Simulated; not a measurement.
## 1T-SrBr2 under Bi2Se3 quintuple layer, AA': dipole of the cell against applied field, fitted and tested on a withheld row

System: 1T-SrBr2 under Bi2Se3 quintuple layer, AA', 2 Br, 1 Sr, 3 Se and 2 Bi in the cell. Cell as run: a = 4.227, b = 4.227, c = 31.260 Å, angles 90.0, 90.0, 120.0°, 8 atoms. From the study “Stack of 1T-SrBr2 under Bi2Se3 quintuple layer, upper layer turned by 180° in a perpendicular field”.

Method: plane-wave DFT, PBE-D3(BJ), built-in PAW; response to a field along the normal, atoms held. The program's warnings: xc potential rough in thin density. Semilocal functionals give gaps that are too small, and excitons are not included. The field series itself is without spin-orbit coupling.

Computed values, one withheld:

```
applied field (V/Å)  dipole of the cell (e·Å)
               -0.2                   -0.2326
               -0.1                   -0.1198
                  0                         ?
                0.1                    0.1056
                0.2                    0.2182
               0.35                    0.3872
```

**Question.** Choose a law, fit it, and give the withheld dipole of the cell (applied field = 0 V/Å).

**Law.** In a weak field the induced dipole is proportional to the field, so the points should lie on a straight line whose intercept is the permanent dipole. In symbols, p = c0 + c1 F, with dipole of the cell in e·Å.

**Fit.** Least squares on 5 rows: the means are 0.07 for F and 0.07172 for the value; the sums about the means are Sxx = 0.198 and Sxy = 0.223118. So c1 = Sxy/Sxx = 1.12686 and c0 = 0.07172 − c1 × 0.07 = -0.0071601.

| applied field (V/Å) | computed | fit | computed − fit |
| --- | --- | --- | --- |
| -0.2 | -0.2326 | -0.23253 | -0.00007 |
| -0.1 | -0.1198 | -0.11985 | 0.00005 |
| 0.1 | 0.1056 | 0.10553 | 0.00007 |
| 0.2 | 0.2182 | 0.21821 | -0.00001 |
| 0.35 | 0.3872 | 0.38724 | -0.00004 |

The slope, 1.13 e Å²/V, is the response of the cell; times 14.40 eV Å it is a polarisability volume α of 16.2 Å³. Over the cell's area of 15.48 Å², 4πα/A = 13.2 Å, which in a slab model is d (1 − 1/ε).

**Prediction.** At applied field = 0 V/Å the law predicts -0.00716 e·Å. The computed value is -0.0071 e·Å, within one unit of its last digit of the prediction. The row lies between fitted rows, so this is an interpolation. The miss is of the size of the rounding of the printed values.

Wall times in the study that this comes from, which may hold more runs than are used here (PBE-D3(BJ), SrBi2Se3Br2, 8 atoms, k-mesh 12×12×1, cutoff 420 eV), all on 4 threads of Intel Xeon Platinum 8488C (Sapphire Rapids), shared host:

| run | runs | wall time |
| --- | --- | --- |
| SCF, bands and DOS | 2 | 42 to 45 s each |
| SCF and bands | 4 | 33 to 35 s each |

[Logs are printed without paths, hosts, clocks, repeated set-up lines and the standing remarks that a program may print on its own settings, such as how far it seeks lower states.]

[Hosts, paths, dates, database ids (printed as entryN), source tags and the programs' standing remarks are cut or masked in the printed files.]

[Maps of the electrostatic potential energy from the program leave out the sawtooth potential of an applied field or a dipole correction, so their vacuum need not be flat; planar profiles and work functions include it.]
